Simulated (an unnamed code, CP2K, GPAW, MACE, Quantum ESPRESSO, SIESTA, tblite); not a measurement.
## Finding the fault: CP2K, generalised stacking fault on (110) of a LiCl-LiBr solid solution (56 atoms)

Program: CP2K 2026.2, a calculation on a cell of 28 Li, 10 Br and 18 Cl, 18.4 Å³ an atom.

File input.inp:

```
&GLOBAL
  PROJECT cell
  RUN_TYPE ENERGY_FORCE
  PRINT_LEVEL LOW
&END GLOBAL
&FORCE_EVAL
  METHOD QS
  STRESS_TENSOR ANALYTICAL
  &DFT
    BASIS_SET_FILE_NAME BASIS_MOLOPT
    POTENTIAL_FILE_NAME GTH_POTENTIALS
    &MGRID
      CUTOFF 800
      REL_CUTOFF 50
      NGRIDS 5
    &END MGRID
    &QS
      EPS_DEFAULT 1.0E-12
    &END QS
    &SCF
      SCF_GUESS ATOMIC
      EPS_SCF 1.0E-06
      MAX_SCF 60
      ADDED_MOS 28
      &DIAGONALIZATION
        ALGORITHM STANDARD
      &END DIAGONALIZATION
      &SMEAR ON
        METHOD FERMI_DIRAC
        ELECTRONIC_TEMPERATURE [K] 580
      &END SMEAR
      &MIXING
        METHOD BROYDEN_MIXING
        ALPHA 0.15
        NBROYDEN 8
      &END MIXING
      &PRINT
        &RESTART OFF
        &END RESTART
      &END PRINT
    &END SCF
    &XC
      &XC_FUNCTIONAL B3-LYP
      &END XC_FUNCTIONAL
    &END XC
    &PRINT
      &MULLIKEN ON
      &END MULLIKEN
      &HIRSHFELD ON
        SHAPE_FUNCTION DENSITY
      &END HIRSHFELD
      &MO ON
        EIGENVALUES T
        OCCUPATION_NUMBERS T
        MO_INDEX_RANGE 129 152
        &EACH
          QS_SCF 0
        &END EACH
        ADD_LAST NUMERIC
      &END MO
    &END PRINT
  &END DFT
  &SUBSYS
    &CELL
      A 7.44767 0.00000 0.00000
      B 0.00000 5.26630 0.00000
      C 3.41349 0.00000 26.26686
    &END CELL
    &COORD
      SCALED
      Li 0.55074 0.99543 0.99144
      Br 0.71614 0.00369 0.06965
      Li 0.93952 0.00089 0.14214
      Cl 0.64934 0.99801 0.21395
      Li 0.87356 0.99865 0.28271
      Cl 0.58994 0.99783 0.35436
      Li 0.80533 0.00615 0.42505
      Cl 0.52062 0.01023 0.49684
      Li 0.74736 0.99341 0.56704
      Cl 0.45852 0.99918 0.63876
[... 42 atom lines left out ...]
      Li 0.39484 0.49397 0.77875
      Br 0.10829 0.50446 0.84945
      Li 0.32836 0.49175 0.92141
      Br 0.04750 0.49890 0.99166
    &END COORD
    &KIND Li
      BASIS_SET DZVP-MOLOPT-SR-GTH-q3
      POTENTIAL GTH-PBE-q3
    &END KIND
    &KIND Br
      BASIS_SET DZVP-MOLOPT-SR-GTH-q7
      POTENTIAL GTH-PBE-q7
    &END KIND
    &KIND Cl
      BASIS_SET DZVP-MOLOPT-SR-GTH-q7
      POTENTIAL GTH-PBE-q7
    &END KIND
  &END SUBSYS
  &PRINT
    &FORCES ON
    &END FORCES
    &STRESS_TENSOR ON
    &END STRESS_TENSOR
  &END PRINT
&END FORCE_EVAL
```

The run is started by

```bash
$ OMP_NUM_THREADS=2 cp2k.psmp -i input.inp > output.txt
```

Log:

```text
*   ___                                                                       *
 *  /   \                                                                      *
 * [ABORT]                                                                     *
 *  \___/                  invalid value for enumeration:B3-LYP                *
 *    |                                                                        *
 *  O/|                                                                        *
 * /| |                                                                        *
```

It took 0.66 s on 2 threads of Arm Neoverse V1, shared host; peak memory 0.14 GiB.

Banners, paths, timers and routine set-up lines are dropped from the logs unmarked, and long logs keep their key lines alone; longer cuts are marked.

Q: Find the fault and mend it.

An unknown functional: functional b3-lyp. The sound run has functional pbe.

The program stopped at the start.

[Also dropped from logs without a mark: logging warnings of Python, and SIESTA's first energy breakdown and zero terms.]

[Logs are printed without paths, hosts, clocks, repeated set-up lines and the standing remarks that a program may print on its own settings, such as how far it seeks lower states.]

[Hosts, paths, dates, database ids (printed as entryN), source tags and the programs' standing remarks are cut or masked in the printed files.]

[This study's Quantum ESPRESSO runs used version 7.5.]
